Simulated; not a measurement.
## Moving the knobs of a GW run on AlN (honeycomb monolayer)

A base run on AlN (honeycomb monolayer), then changed inputs.

Method: G0W0 on PBE, plane waves, PAW; PAW set soft_1.

In doubt: GW ran without a cut-off Coulomb interaction for the vacuum (step 4), so the values of those runs are not to be relied on.

### 1. The starting structure

The cell holds 2 atoms: 1 Al and 1 N. Its edges and angles: a = 3.126 Å, b = 3.126 Å, c = 23.200 Å, α = 90.0°, β = 90.0°, γ = 120.0°. Vacuum lies along c.

Coordinates:

```
Al N
1.0
     3.12646    0.00000    0.00000
    -1.56323    2.70759    0.00000
     0.00000    0.00000   23.20000
Al N
1 1
Cartesian
  0.0000 1.8051 11.6000
  1.5632 0.9025 11.6000
```

The structure was relaxed with PBE. The runs that relaxed it are not among those shown. The Coulomb interaction is cut off across the vacuum.

### 2. The base run: 3×3×1 mesh, 176 empty bands, screening to 54 eV, PAW set soft_1 files

Now the one-shot GW correction: screening in the RPA, then the self-energy of the levels asked for. This step takes PAW set soft_1 files.

input.yaml reads:

```yaml
crystal:
  lattice:
    - [3.1264613863, 0.0, 0.0]
    - [-1.5632306931, 2.7075949845, 0.0]
    - [0.0, 0.0, 23.2]
  atoms:
    - { symbol: Al, position: [0.3333333333, 0.6666666667, 0.5000000517] }
    - { symbol: "N", position: [0.6666666667, 0.3333333333, 0.4999999483] }
  periodic: [true, true, false]
kpoints:
  mp_grid: { grid: [3, 3, 1] }
hamiltonian:
  xc: pbe
  pseudopotentials: { kind: paw, paw: { folder: soft_1 } }
scf:
  occupations: { method: fixed }
gw:
  n_empty_bands: 176
  ecut_chi: 54.0
  qp_bands: [v2, c2]
  qp_kpoints: band_edges
  screening: { model: contour_deformation }
```

Command:

```bash
dft run input.yaml --threads 4 --pin off --max-ram 17510MiB --backend cpu --events-out ev --progress --plain --runs-dir out
```

Numbers of over 12 decimals in the logs are rounded to 6 here.

Output:

```text
Warning: the atoms were moved onto the symmetric positions of the space group found under crystal.symmetry.tolerance 1.0e-5 (fractional; no operation is sought that the atoms, as they stand in a round, miss by more than twice it, and no atom is moved by as much as it), and the run uses the moved positions. Before a round's move an operation carried an atom to 2.40e-6 Å from where it should land, the largest such dist [...]
Engine: dft, aarch64-unknown-linux-gnu
Pseudopotentials: kind: paw
Pseudopotential: Al, paw, valence charge 3, recommended cutoff 420 eV (normal), soft_1/Al.paw
Pseudopotential: N, paw, valence charge 5, recommended cutoff 420 eV (normal), soft_1/N.paw
Functional definition: PBE
  parameter kappa = 0.804
  parameter beta = 0.066725
  exchange = pbe_x(kappa = kappa, mu = beta*pi^2/3)
  correlation = pbe_c(beta = beta)
Crystal: 2 atoms, lattice volume = 196.392 Å³
Basis set: ecut = 420 eV, 3809 PW (Γ)
Bands: 8, of which v1, the nominal top of the filled ones, is band 4 counted from 1 (3 counted from 0)
Symmetry: 12 space group operations
Space group: P-6m2 (ITA 187), of the structure as read, at distance tolerance 5.8e-5 Å
k-points: 3 of 9 (time reversal used)
Non-local potential: Al, projectors of the file, l = 0: 2, l = 1: 2, l = 2: 1
Non-local potential: N, projectors of the file, l = 0: 2, l = 1: 2, l = 2: 1
PAW form: soft (Blöchl's): semilocal exchange-correlation on the pseudo side does not see the compensation charge
PAW one-centre angular grid: Al, 110 points (default); XC on 64 Gauss nodes
PAW one-centre angular grid: N, 110 points (default); XC on 64 Gauss nodes
Initial density: superposition of atomic densities (neutral atoms: chi_scale 0, normalization atom)
Initial wavefunctions: pseudopotential atomic-orbital guess
Functional: x = pbe(κ = 0.804, μ = 0.219515), c = pbe(β = 0.066725)
SCF iter   1: F=—  HF=-927.097621 eV  |F-HF|=—  |Δ(HF+E_count)|=         —  Δρ=6.87e-2  dr2=1.29e1  ethr=3.10e-3  ⟨swp⟩=5.7  Hψ=189  notcnv=0  defer=6
preconditioner: auto → none  [insulator: Δε(μ)=6.060 eV  Ē_g=15.177 eV  n_scr=10 (ndim 8)  ℏωp=7.5 eV  f_vac=0.744  ε∞_Penn≈1.2]
SCF iter   2: F=—  HF=-924.104059 eV  |F-HF|=—  |Δ(HF+E_count)|=    2.99e0  Δρ=4.76e-2  dr2=3.37e0  ethr=3.10e-3  ⟨swp⟩=5.0  Hψ=103  notcnv=0  defer=6
SCF iter   3: F=—  HF=-923.204962 eV  |F-HF|=—  |Δ(HF+E_count)|=   8.99e-1  Δρ=1.07e-2  dr2=1.60e-1  ethr=3.10e-3  ⟨swp⟩=3.3  Hψ=75  notcnv=0  defer=6
SCF iter   4: F=—  HF=-923.173680 eV  |F-HF|=—  |Δ(HF+E_count)|=   3.13e-2  Δρ=2.60e-3  dr2=2.31e-2  ethr=2.00e-3  ⟨swp⟩=3.0  Hψ=52  notcnv=0  defer=6
SCF iter   5: F=—  HF=-923.166750 eV  |F-HF|=—  |Δ(HF+E_count)|=   6.93e-3  Δρ=9.36e-4  dr2=2.80e-3  ethr=2.89e-4  ⟨swp⟩=2.3  Hψ=43  notcnv=0  defer=6
SCF iter   6: F=—  HF=-923.165881 eV  |F-HF|=—  |Δ(HF+E_count)|=   8.70e-4  Δρ=1.03e-4  dr2=3.54e-5  ethr=3.50e-5  ⟨swp⟩=2.7  Hψ=41  notcnv=0  defer=6
SCF iter   7: F=—  HF=-923.165866 eV  |F-HF|=—  |Δ(HF+E_count)|=   1.45e-5  Δρ=3.95e-5  dr2=5.82e-6  ethr=4.43e-7  ⟨swp⟩=2.3  Hψ=39  notcnv=0  defer=6
SCF iter   8: F=-923.165865 eV  HF=-923.165865 eV  |F-HF|=1.75e-8  |Δ(HF+E_count)|=   1.52e-6  Δρ=4.08e-6  dr2=3.15e-8  ethr=1.25e-9  ⟨swp⟩=9.0  Hψ=230  notcnv=0
SCF 1 converged in 8 iterations: F = -923.165865 eV  dr2 = 3.15e-8
[...]
NSCF: frozen V_eff on 3 k-points
G₀W₀ screening: q 1/3
[... further progress lines ...]
NSCF: frozen V_eff on 1 k-points
SCF converged after 8 iterations
Free energy (F): -923.165865 eV
Harris-Foulkes:  -923.165865 eV  (|F-HF|=1.75e-8)
Internal energy: -923.165865 eV  (E = F + TS)
E sigma→0 (E₀):  -923.165865 eV
Fermi energy:    -5.289115 eV
--- Per-component energies (eV) ---
  E_band       = -79.933370
  E_kinetic    = 153.348018
  E_local      = -3797.404972  (includes V_loc(G=0)·N_el)
  E_nonlocal   = 44.947028
  E_hartree    = 1823.906508
  E_xc         = -97.286877
  E_vxc        = -104.499266  (∫ρ·V_xc dr)
  E_paw        = -597.916123  (= ΣΔE_a)
  E_vpaw       = -24.133273  (= ΣTr[D̂ρ^β])
  E_aug_tail   = 0.000873  (compensation charges beyond the density's cutoff)
  E_ewald      = 1547.239682
  E_smearing   = -0.000000  (= −TS)
  E_closure    = 0.000000  (closes the sum)
  Σ components = -923.165865   (vs F -923.165865, Δ=0.00e0)
--- Band table (eV) ---
  k-point 0: bands = ["-18.9502", "-7.5528", "-5.9850", "-5.9850", "-2.4067", "-0.4437 (-0.4496°)", "0.1777", "0.6990"]
  k-point 1: bands = ["-17.9851", "-9.2053", "-6.5549", "-6.2391", "0.0065", "0.4736 (0.4737°)", "2.3149", "2.4457"]
  k-point 2: bands = ["-17.3753", "-9.1138", "-8.8819", "-5.2891", "0.7123", "2.7826", "2.9771", "3.8468"]
  ° read free of the cell's end (the report's vacuum.weakly_bound_levels)
--- G₀W₀: contour deformation, 6 samples at zero and on the imaginary axis and 1 off it, 9 q-points, 176 empty bands' worth ---
  eigenvalues of the whole cell's RPA ε∞ on this k-mesh (on a slab, of 1 + 4πα/V) = 1.1073, 1.6053, 1.6053; static W/v taken at q = 0 is 0.731472
  gw.qp_kpoints: band_edges: 3 of 3 stored k-points solved, in 1 pass; an edge of the gap read off the rows below is read off those points alone
    ik  band        ε_KS         Σx   Σc(E_QP)       V_xc       Z   E_QP_lin       E_QP  E_QP is
     0     3     -5.9850   -22.3938     3.6523   -17.8043  0.7511    -6.9440    -6.9222  root
     0     4     -5.9850   -22.3938     3.6523   -17.8043  0.7511    -6.9440    -6.9222  root
     0     5     -2.4067    -4.2420    -2.4808    -7.5782  0.8331    -1.5378    -1.5514  root
     0     6     -0.4437    -1.6594    -1.1420    -3.3298  0.8930     0.0884     0.0847  root
     1     3     -6.5549   -22.1731     3.7123   -17.4283  0.7474    -7.6155    -7.5874  root
     1     4     -6.2391   -17.9703     2.8956   -13.8751  0.7533    -7.4783    -7.4388  root
     1     5      0.0065    -3.9979    -2.6916    -7.6691  0.8219     1.0073     0.9860  root
     1     6      0.4736    -4.4259    -2.6187    -8.1350  0.8189     1.5958     1.5640  root
     2     3     -8.8819   -20.2962     3.9529   -15.0592  0.7233   -10.2237   -10.1660  root
     2     4     -5.2891   -19.5246     2.9124   -15.6001  0.7549    -6.3263    -6.3012  root
     2     5      0.7123    -3.8992    -3.3793    -8.3252  0.7979     1.7867     1.7590  root
     2     6      2.7826    -5.2493    -3.6830   -10.2204  0.7536     4.1207     4.0707  root
```

It took 6.2 s on 4 threads of Arm Neoverse V1, shared host; peak memory 0.8 GiB.

This step gave:

| Item | Value |
| --- | --- |
| bands summed | 180 |
| plane waves in the screening matrix | 153 |
| q-points in the mesh | 9 |
| G0W0 gap on the mesh | 4.750 eV |
| k of the valence top | 0.3333, 0.3333, 0 |
| k of the conduction bottom | 0, 0, 0 |
| starting gap on the mesh | 2.882 eV |
| Z at the valence top | 0.7549 |
| Z at the conduction bottom | 0.8331 |
| least direct G0W0 gap on the computed points | 5.371 eV |

The gap on the mesh goes from 2.88 eV to 4.75 eV, a correction of +1.87 eV. Between the two edge states, bare exchange in place of the xc potential would open the gap by 7.26 eV, and correlation takes back 5.39 eV.

### 3. Variant: taller cell

The cell differs from the one that the last finished run ended in (c 23.200 → 35.200 Å).

input.yaml, the sections that differ from step 2:

```yaml
crystal:
  lattice:
    - [3.1264613863, 0.0, 0.0]
    - [-1.5632306931, 2.7075949845, 0.0]
    - [0.0, 0.0, 35.2]
  atoms:
    - { symbol: Al, position: [0.3333333333, 0.6666666667, 0.5000000341] }
    - { symbol: "N", position: [0.6666666667, 0.3333333333, 0.4999999659] }
  periodic: [true, true, false]
gw:
  n_empty_bands: 268
  ecut_chi: 54.0
  qp_bands: [v2, c2]
  qp_kpoints: band_edges
  screening: { model: contour_deformation }
# kpoints, hamiltonian, scf: as in step 2
```

Output:

```text
[...]
Crystal: 2 atoms, lattice volume = 297.975 Å³
Basis set: ecut = 420 eV, 5769 PW (Γ)
Bands: 8, of which v1, the nominal top of the filled ones, is band 4 counted from 1 (3 counted from 0)
Symmetry: 12 space group operations
[...]
k-points: 3 of 9 (time reversal used)
[...]
SCF iter   1: F=—  HF=-927.097901 eV  |F-HF|=—  |Δ(HF+E_count)|=         —  Δρ=5.58e-2  dr2=1.29e1  ethr=3.10e-3  ⟨swp⟩=6.3  Hψ=194  notcnv=0  defer=5
[...]
SCF iter   8: F=-923.165800 eV  HF=-923.165800 eV  |F-HF|=3.53e-8  |Δ(HF+E_count)|=   3.53e-7  Δρ=5.17e-6  dr2=5.47e-8  ethr=1.25e-9  ⟨swp⟩=8.7  Hψ=229  notcnv=0
SCF 1 converged in 8 iterations: F = -923.165800 eV  dr2 = 5.47e-8
[...]
NSCF: frozen V_eff on 3 k-points
G₀W₀ screening: q 1/3
[... further progress lines ...]
[...]
SCF converged after 8 iterations
Free energy (F): -923.165800 eV
[...]
Internal energy: -923.165800 eV  (E = F + TS)
E sigma→0 (E₀):  -923.165800 eV
Fermi energy:    -5.288698 eV
[...]
--- Band table (eV) ---
[...]
° read free of the cell's end (the report's vacuum.weakly_bound_levels)
[...]
0     3     -5.9846   -22.3938     3.6476   -17.8043  0.7509    -6.9486    -6.9266  root
     0     4     -5.9846   -22.3938     3.6476   -17.8043  0.7509    -6.9486    -6.9266  root
     0     5     -2.4063    -4.2421    -2.4811    -7.5781  0.8331    -1.5379    -1.5515  root
     0     6     -0.4492    -1.6084    -1.1123    -3.2313  0.8954     0.0649     0.0615  root
     1     3     -6.5545   -22.1732     3.7076   -17.4284  0.7473    -7.6201    -7.5917  root
     1     4     -6.2387   -17.9702     2.8908   -13.8750  0.7533    -7.4830    -7.4431  root
     1     5      0.0069    -3.9980    -2.6936    -7.6690  0.8219     1.0054     0.9843  root
     1     6      0.4741    -4.4260    -2.6209    -8.1348  0.8191     1.5937     1.5620  root
     2     3     -8.8814   -20.2962     3.9480   -15.0592  0.7233   -10.2287   -10.1705  root
     2     4     -5.2887   -19.5245     2.9066   -15.6001  0.7548    -6.3320    -6.3065  root
     2     5      0.7128    -3.8992    -3.3820    -8.3249  0.7979     1.7840     1.7565  root
     2     6      2.7830    -5.2494    -3.6866   -10.2202  0.7535     4.1163     4.0673  root
```

Run time: 17 s. Hardware: 4 threads; peak memory 1.5 GiB.

The G0W0 gap on the mesh is 4.755 eV.

Against the base:

```
        setting  base  variant
    empty bands   176      268
cell height (Å)  23.2     35.2
```

```
                                    quantity  variant   base
                    starting gap on the mesh    2.882  2.882
                        G0W0 gap on the mesh    4.755  4.750
least direct G0W0 gap on the computed points    5.375  5.371
                        Z at the valence top    0.755  0.755
                  Z at the conduction bottom    0.833  0.833
```

### 4. Variant: repeated sheets, Coulomb interaction not cut

The cell differs from the one that the last finished run ended in (c 35.200 → 24.000 Å).

input.yaml, the sections that differ from step 3:

```yaml
crystal:
  lattice:
    - [3.1264613863, 0.0, 0.0]
    - [-1.5632306931, 2.7075949845, 0.0]
    - [0.0, 0.0, 24.0]
  atoms:
    - { symbol: Al, position: [0.3333333333, 0.6666666667, 0.50000005] }
    - { symbol: "N", position: [0.6666666667, 0.3333333333, 0.49999995] }
  periodic: [true, true, true]
gw:
  n_empty_bands: 183
  ecut_chi: 54.0
  qp_bands: [v2, c2]
  qp_kpoints: band_edges
  screening: { model: contour_deformation }
# kpoints, hamiltonian, scf: as in step 3
```

Output:

```text
[...]
Crystal: 2 atoms, lattice volume = 203.165 Å³
Basis set: ecut = 420 eV, 3945 PW (Γ)
Bands: 8, of which v1, the nominal top of the filled ones, is band 4 counted from 1 (3 counted from 0)
Symmetry: 12 space group operations
[...]
k-points: 3 of 9 (time reversal used)
[...]
SCF iter   1: F=—  HF=-927.096942 eV  |F-HF|=—  |Δ(HF+E_count)|=         —  Δρ=6.77e-2  dr2=1.29e1  ethr=3.10e-3  ⟨swp⟩=5.3  Hψ=174  notcnv=0  defer=4
[...]
SCF iter   8: F=-923.165785 eV  HF=-923.165785 eV  |F-HF|=1.03e-9  |Δ(HF+E_count)|=   5.88e-8  Δρ=1.24e-6  dr2=2.13e-9  ethr=1.25e-9  ⟨swp⟩=7.0  Hψ=160  notcnv=0
SCF 1 converged in 8 iterations: F = -923.165785 eV  dr2 = 2.13e-9
[...]
G₀W₀ screening: q 1/3
[... further progress lines ...]
[...]
SCF converged after 8 iterations
Free energy (F): -923.165785 eV
[...]
Internal energy: -923.165785 eV  (E = F + TS)
E sigma→0 (E₀):  -923.165785 eV
Fermi energy:    -4.012333 eV
[...]
--- Band table (eV) ---
[...]
bands read: the sum over 187 bands ends inside a degenerate multiplet in 1 slot, whose members it reads at an even weight; the widest, k=0: bands 187 to 188 (counted from 1) at 1/2 each
[...]
0     3     -4.7083   -22.4079     3.6973   -17.8043  0.7483    -5.6353    -5.6147  root
     0     4     -4.7083   -22.4079     3.6973   -17.8043  0.7483    -5.6353    -5.6147  root
     0     5     -1.1301    -4.1868    -2.5291    -7.5779  0.8298    -0.2540    -0.2682  root
     0     6      0.8296    -1.6366    -1.1713    -3.2867  0.8900     1.3116     1.3084  root
     1     3     -5.2782   -22.1891     3.7575   -17.4283  0.7447    -6.3083    -6.2815  root
     1     4     -4.9624   -18.0272     2.9534   -13.8749  0.7506    -6.2015    -6.1613  root
     1     5      1.2830    -3.9634    -2.7362    -7.6687  0.8187     2.2734     2.2521  root
     1     6      1.7502    -4.4090    -2.6592    -8.1345  0.8157     2.8472     2.8165  root
     2     3     -7.6052   -20.3195     3.9984   -15.0591  0.7208    -8.9232    -8.8672  root
     2     4     -4.0123   -19.5628     2.9626   -15.5999  0.7522    -5.0375    -5.0126  root
     2     5      1.9889    -3.8747    -3.4215    -8.3251  0.7949     3.0450     3.0178  root
     2     6      4.0592    -5.2492    -3.7171   -10.2202  0.7509     5.3605     5.3131  root
```

It took 6.2 s on 4 threads; peak memory 0.84 GiB.

Against the base:

| setting | base | variant |
| --- | --- | --- |
| empty bands | 176 | 183 |
| cell height (Å) | 23.2 | 24.0 |
| Coulomb cut-off | across the vacuum | none |

```csv
quantity,variant,base
starting gap on the mesh,2.882,2.882
G0W0 gap on the mesh,4.744,4.750
least direct G0W0 gap on the computed points,5.347,5.371
Z at the valence top,0.752,0.755
Z at the conduction bottom,0.830,0.833
```

### 5. What came out

- base: 4.75 eV, 6.2 s
- taller cell: 4.76 eV, 17 s
- repeated sheets, Coulomb interaction not cut: 4.74 eV, 6.2 s

Taller cell: the gap moves by +0.01 eV and the time by a factor of 2.8. The variant differs from the base in empty bands and cell height together, so the change can't be laid to one of them. Repeated sheets, Coulomb interaction not cut: the gap moves by −0.01 eV; such settings are too crude to quote. The variant differs from the base in empty bands, cell height and Coulomb cut-off together, so the change can't be laid to one of them. All runs here use a coarse mesh and modest cutoffs; they test settings and are not final values. Mesh or cutoff lie under what a gap needs, so these runs test behaviour and cost; their gaps are not to be quoted. The mesh in the plane is coarse for a sheet; gap and any exciton binding can still move on denser ones.

[Paths, hosts, dates, memory and timing lines, banners, echoed tables and standing remarks are left out of the program output.]

[Logs are printed without paths, hosts, clocks, repeated set-up lines and the standing remarks that a program may print on its own settings, such as how far it seeks lower states.]

[Runs of the session that timed out or met a known fault of the program may be left out.]

[Cells called generated may have been cut or substituted from an entry of the Crystallography Open Database or the Materials Project.]

[Hosts, paths, dates, database ids (printed as entryN), source tags and the programs' standing remarks are cut or masked in the printed files.]
